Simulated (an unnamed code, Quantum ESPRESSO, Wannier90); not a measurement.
# straight chain of alternating Pt and H, spacing 1.45 Å: Wannier functions and conductance, part 2 of 6

How many channels does the wire offer, and does a small Wannier basis get them right? The wire: straight chain of alternating Pt and H, spacing 1.45 Å.

Quantum ESPRESSO 7.5 and Wannier90 3.1.0; plane-wave DFT, PBE, GBRV ultrasoft pseudopotentials; cross-check by the unnamed code with PAW datasets.

So far. Step 2 (Self-consistent run): The run needed 13 iterations to bring the estimated error under 1e-07 Ry.

### Step 6. Localisation, bands and conductance, with dis_win_max − E_F = 9.0

Level of this step: maximally localised Wannier functions and ballistic conductance; plane-wave DFT, PBE, GBRV ultrasoft pseudopotentials (Wannier90).

File wan_try.win:

```
num_wann = 10
num_bands = 38
num_iter = 200
num_print_cycles = 20
conv_tol = 1e-8
conv_window = 5
guiding_centres = true
dis_num_iter = 1500
dis_conv_tol = 1e-8
dis_win_min = -15.1416
dis_win_max = 4.8584
dis_froz_max = -2.6416
search_shells = 120
fermi_energy = -4.1416

transport = true
transport_mode = bulk
one_dim_axis = z
dist_cutoff = 17.33
dist_cutoff_mode = one_dim
tran_win_min = -4.0
tran_win_max = 2.0
tran_energy_step = 0.02

bands_plot = true
bands_num_points = 96
begin kpoint_path
G 0.0 0.0 0.0 Z 0.0 0.0 0.5
end kpoint_path

begin projections
Pt:s;p;d
H:s
end projections

begin unit_cell_cart
ang
  8.0000000000 0.0000000000 0.0000000000
  0.0000000000 8.0000000000 0.0000000000
  0.0000000000 0.0000000000 2.9056000000
end unit_cell_cart

begin atoms_frac
  Pt 0.0000000000 0.0000000000 0.0000000000
  H  0.0000000000 0.0000000000 0.5000000000
end atoms_frac

mp_grid = 1 1 12
begin kpoints
  0.0 0.0 0.0000000000
  0.0 0.0 0.0833333333
  0.0 0.0 0.1666666667
  0.0 0.0 0.2500000000
  0.0 0.0 0.3333333333
  0.0 0.0 0.4166666667
  0.0 0.0 0.5000000000
  0.0 0.0 0.5833333333
  0.0 0.0 0.6666666667
  0.0 0.0 0.7500000000
  0.0 0.0 0.8333333333
  0.0 0.0 0.9166666667
end kpoints
```

Run with:

```bash
$ OMP_NUM_THREADS=1 wannier90.x wan_try > wan_try.run.log
```

The program printed:

```text
+---------------------------------------------------+
             |                                                   |
             |                   WANNIER90                       |
             |                                                   |
             +---------------------------------------------------+
             |                                                   |
             |        Welcome to the Maximally-Localized         |
             |        Generalized Wannier Functions code         |
[...]
|  Wannier90 Developer Group:                       |
             |    Giovanni Pizzi    (EPFL)                       |
             |    Valerio Vitale    (Cambridge)                  |
             |    David Vanderbilt  (Rutgers University)         |
             |    Nicola Marzari    (EPFL)                       |
             |    Ivo Souza         (Universidad del Pais Vasco) |
             |    Arash A. Mostofi  (Imperial College London)    |
             |    Jonathan R. Yates (University of Oxford)       |
[...]
|  For the full list of Wannier90 3.x authors,      |
             |  please check the code documentation and the      |
             |  README on the GitHub page of the code            |
[...]
|  Please cite                                      |
[...]
|  [ref] "Wannier90 as a community code:            |
             |        new features and applications",            |
             |        G. Pizzi et al., J. Phys. Cond. Matt. 32,  |
             |        165902 (2020).                             |
[...]
|  in any publications arising from the use of      |
             |  this code. For the method please cite            |
[...]
|  [ref] "Maximally Localized Generalised Wannier   |
             |         Functions for Composite Energy Bands"     |
             |         N. Marzari and D. Vanderbilt              |
             |         Phys. Rev. B 56 12847 (1997)              |
[...]
|  [ref] "Maximally Localized Wannier Functions     |
             |         for Entangled Energy Bands"               |
             |         I. Souza, N. Marzari and D. Vanderbilt    |
             |         Phys. Rev. B 65 035109 (2001)             |
[...]
| Copyright (c) 1996-2020                           |
             |        The Wannier90 Developer Group and          |
             |        individual contributors                    |
[...]
|      Release: 3.1.0        5th March    2020      |
[...]
| This program is free software; you can            |
[...]
|                        Shell   # Nearest-Neighbours                        |
 |                        -----   --------------------                        |
 |                          1               2                                 |
 |                          5               4                                 |
[...]
| Completeness relation is fully satisfied [Eq. (B1), PRB 56, 12847 (1997)]  |
[...]
|                  b_k Vectors (Ang^-1) and Weights (Ang^2)                  |
 |                  ----------------------------------------                  |
 |            No.         b_k(x)      b_k(y)      b_k(z)        w_b           |
 |            ---        --------------------------------     --------        |
 |             1         0.000000    0.000000    0.180203    15.397294        |
 |             2         0.000000    0.000000   -0.180203    15.397294        |
 |             3         0.785398    0.000000    0.000000     0.810569        |
 |             4         0.000000    0.785398    0.000000     0.810569        |
 |             5         0.000000   -0.785398    0.000000     0.810569        |
 |             6        -0.785398    0.000000    0.000000     0.810569        |
[...]
|                           b_k Directions (Ang^-1)                          |
 |                           -----------------------                          |
 |            No.           x           y           z                         |
 |            ---        --------------------------------                     |
 |             1         0.000000    0.000000    0.180203                     |
 |             2         0.785398    0.000000    0.000000                     |
 |             3         0.000000    0.785398    0.000000                     |
[...]
 *============================================================================*

 Starting a new Wannier90 calculation ...

 Reading overlaps from wan_try.mmn

 Reading projections from wan_try.amn

 *------------------------------- DISENTANGLE --------------------------------*
 +----------------------------------------------------------------------------+
 |                              Energy  Windows                               |
 |                              ---------------                               |
 |                   Outer:  -15.14160  to    4.85840  (eV)                   |
 |                   Inner:  -15.14160  to   -2.64160  (eV)                   |
 +----------------------------------------------------------------------------+
 Error at k-point    7 ndimwin  9 num_wann 10
 Exiting.......
 dis_windows: Energy window contains fewer states than number of target WFs
[the rest left out]
[key lines of the parts left out:]
|  Fermi energy (eV)                         :            -4.142             |
```

The input was rejected at the start.

The fault put into the input: an outer window with fewer states than Wannier functions at some k (dis_win_max − E_F = 9.0).

The outer window must hold at least num_wann states at every k: widen it, with enough bands computed to fill it.

(Continued in part 3 of 6.)

[Logs are printed without paths, hosts, clocks, repeated set-up lines and the standing remarks that a program may print on its own settings, such as how far it seeks lower states.]

[Hosts, paths, dates, database ids (printed as entryN), source tags and the programs' standing remarks are cut or masked in the printed files.]

[Maps of the electrostatic potential energy from the unnamed code leave out the sawtooth potential of an applied field or a dipole correction, so their vacuum need not be flat; planar profiles and work functions include it.]
